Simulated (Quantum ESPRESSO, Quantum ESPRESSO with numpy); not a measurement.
# InP: Seebeck coefficient, 300 K against p-type doping, fitted and tested on a withheld row

System: InP, 1 P and 1 In in the cell, space group F-43m. Cell as run: a = 4.143, b = 4.143, c = 4.143 Å, angles 60.0, 60.0, 60.0°, 2 atoms. From the study “Band extrema and thermoelectric coefficients of InP”.

Method: DFT PBEsol, scalar-relativistic, plane waves, GBRV ultrasoft pseudopotentials (Quantum ESPRESSO 7.5). Settings shared by all rows: cutoff 40 Ry. The valence top is 3-fold degenerate, so holes have several branches whose masses depend on direction. Spin–orbit coupling, left out here, would split a branch off, which lowers the hole density of states and the p-type Seebeck coefficient. Semilocal functionals usually give gaps that are too small, and light masses that are too light along with them. Spin–orbit coupling is left out, which can shift and split bands of the heavier elements.

Mean of the diagonal.

Computed values, one withheld:

```csv
p-type doping (cm⁻³),"Seebeck coefficient, 300 K (μV/K)"
1.000e17,752.6
1.000e18,?
3.000e18,460.1
1.000e19,357.6
3.000e19,266.3
1.000e20,170.3
3.000e20,91.0
1.000e21,42.2
```

Fit the rows given and predict the Seebeck coefficient, 300 K at p-type doping = 1.000e18 cm⁻³.

**Law.** For a non-degenerate semiconductor the Seebeck coefficient moves by (k/e) ln 10 = 198 μV/K for each decade of carriers, a straight line in log10 n. Only rows with |S| over 200 μV/K (a picked bound, near the onset of degeneracy) and past any maximum of |S| are used. In symbols, S = c0 + c1 log10 n, with Seebeck coefficient, 300 K in μV/K.

**Fit.** Least squares on 4 rows: the means are 18.4885 for log10 n and 459.15 for the value; the sums about the means are Sxx = 3.45453 and Sxy = -679.386. So c1 = Sxy/Sxx = -196.665 and c0 = 459.15 − c1 × 18.4885 = 4095.2.

```csv
p-type doping (cm⁻³),log10 n,computed,fit,computed − fit
1.000e17,17,752.6,751.89,0.71
3.000e18,18.477,460.1,461.42,-1.32
1.000e19,19,357.6,358.57,-0.97
3.000e19,19.477,266.3,264.76,1.54
```

The slope is -197 μV/K a decade, 99 % of the non-degenerate 198.

**Prediction.** At p-type doping = 1.000e18 cm⁻³, log10 n = 18, so the law predicts 555.23 μV/K. The computed value is 554.3 μV/K, 0.93 below the prediction (0.2 % of it). The row lies between fitted rows, so this is an interpolation. The miss is smaller than the rms residual of the fit, 1.18.

Wall times in the study that this comes from, which may hold more runs than are used here (Quantum ESPRESSO's pw.x, PBEsol, InP, 2 atoms, cutoff 40 Ry), all on 8 MPI ranks of Intel Xeon at 2.60GHz (Ice Lake), shared host:

| run | k-mesh | dense mesh | runs | wall time |
| --- | --- | --- | --- | --- |
| SCF | 6×6×6 | – | 1 | 2.8 s |
| cell relaxation | 10×10×10 | – | 1 | 12 s |
| SCF | 10×10×10 | – | 1 | 4.1 s |
| states at fixed density | 18×18×18 | 18×18×18 | 1 | 7.8 s |
| bands at fixed density | – | – | 2 | 3.5 to 6.5 s each |

Each time is that of one step. Some steps read the files of earlier runs, which need not all be listed here.

[Launcher and loader lines and one remark on files are left out of these logs.]

[Logs are printed without paths, hosts, clocks, repeated set-up lines and the standing remarks that a program may print on its own settings, such as how far it seeks lower states.]

[Hosts, paths, dates, database ids (printed as entryN), source tags and the programs' standing remarks are cut or masked in the printed files.]
